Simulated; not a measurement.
```xyz
10
Lattice="5.760 0.000 0.000 0.000 2.880 0.000 0.000 0.000 23.156" Properties=species:S:1:pos:R:3 subject="Simulated STM of Cr(100)-(2x1)-Tl surface alloy" method="plane-wave DFT, PBE, built-in PAW; Tersoff-Hamann images (and 1 further level or step)" program="unnamed code" settings_of_one_run="cutoff 420 eV, 10×20×1 k-mesh, Fermi-Dirac occupations, smearing width 0.05 eV, collinear spin, surface Cr(100)-(2x1)-Tl surface alloy, biases (-0.2, -0.7, -1.5, 0.2, 0.7, 1.5) V, heights (3, 4.5) Å, PAW set soft 2, starting moments 2 2 -2 -2 2 2 -2 -2 2 0 μB" cost="4 runs, 6.6 min in all on 4 threads of AMD EPYC 9R14 (Zen 4), shared host (the runs of this entry)" notes="The run is spin-polarised, with a total moment of 4.21 μB a cell (absolute 19.61). The program’s warnings: moment headroom below auto and xc potential rough in thin density. The in-plane cell was held at the value typed in, not relaxed. Spin-orbit coupling is left out, which matters for the bands of elements this heavy." work_function="4.14 eV" filled_states_sample_bias_minus_0p2_v_setpoint_the_mean_density_at_3_a="corrugation 0.81 Å, highest over Tl" filled_states_sample_bias_minus_0p2_v_setpoint_the_mean_density_at_4p5_a="corrugation 0.53 Å, highest over Tl" filled_states_sample_bias_minus_0p7_v_setpoint_the_mean_density_at_3_a="corrugation 0.56 Å, highest over Tl" filled_states_sample_bias_minus_0p7_v_setpoint_the_mean_density_at_4p5_a="corrugation 0.34 Å, highest over Tl" filled_states_sample_bias_minus_1p5_v_setpoint_the_mean_density_at_3_a="corrugation 0.66 Å, highest over Tl" filled_states_sample_bias_minus_1p5_v_setpoint_the_mean_density_at_4p5_a="corrugation 0.39 Å, highest over Tl" empty_states_sample_bias_plus_0p2_v_setpoint_the_mean_density_at_3_a="corrugation 0.74 Å, highest over Tl" empty_states_sample_bias_plus_0p2_v_setpoint_the_mean_density_at_4p5_a="corrugation 0.44 Å, highest over Tl" empty_states_sample_bias_plus_0p7_v_setpoint_the_mean_density_at_3_a="corrugation 0.87 Å, highest over Tl" empty_states_sample_bias_plus_0p7_v_setpoint_the_mean_density_at_4p5_a="corrugation 0.60 Å, highest over Tl" empty_states_sample_bias_plus_1p5_v_setpoint_the_mean_density_at_3_a="corrugation 0.62 Å, highest over Tl" empty_states_sample_bias_plus_1p5_v_setpoint_the_mean_density_at_4p5_a="corrugation 0.37 Å, highest over Tl"
Cr    0.000    0.000    8.500
Cr    2.880    0.000    8.500
Cr    1.440    1.440    9.940
Cr    4.320    1.440    9.940
Cr    0.000    0.000   11.402
Cr    2.880    0.000   11.423
Cr    1.416    1.440   12.828
Cr    4.344    1.440   12.828
Cr    0.000    0.000   14.211
Tl    2.880    0.000   15.105
```

[Logs are printed without paths, hosts, clocks, repeated set-up lines and the standing remarks that a program may print on its own settings, such as how far it seeks lower states.]

[Hosts, paths, dates, database ids (printed as entryN), source tags and the programs' standing remarks are cut or masked in the printed files.]
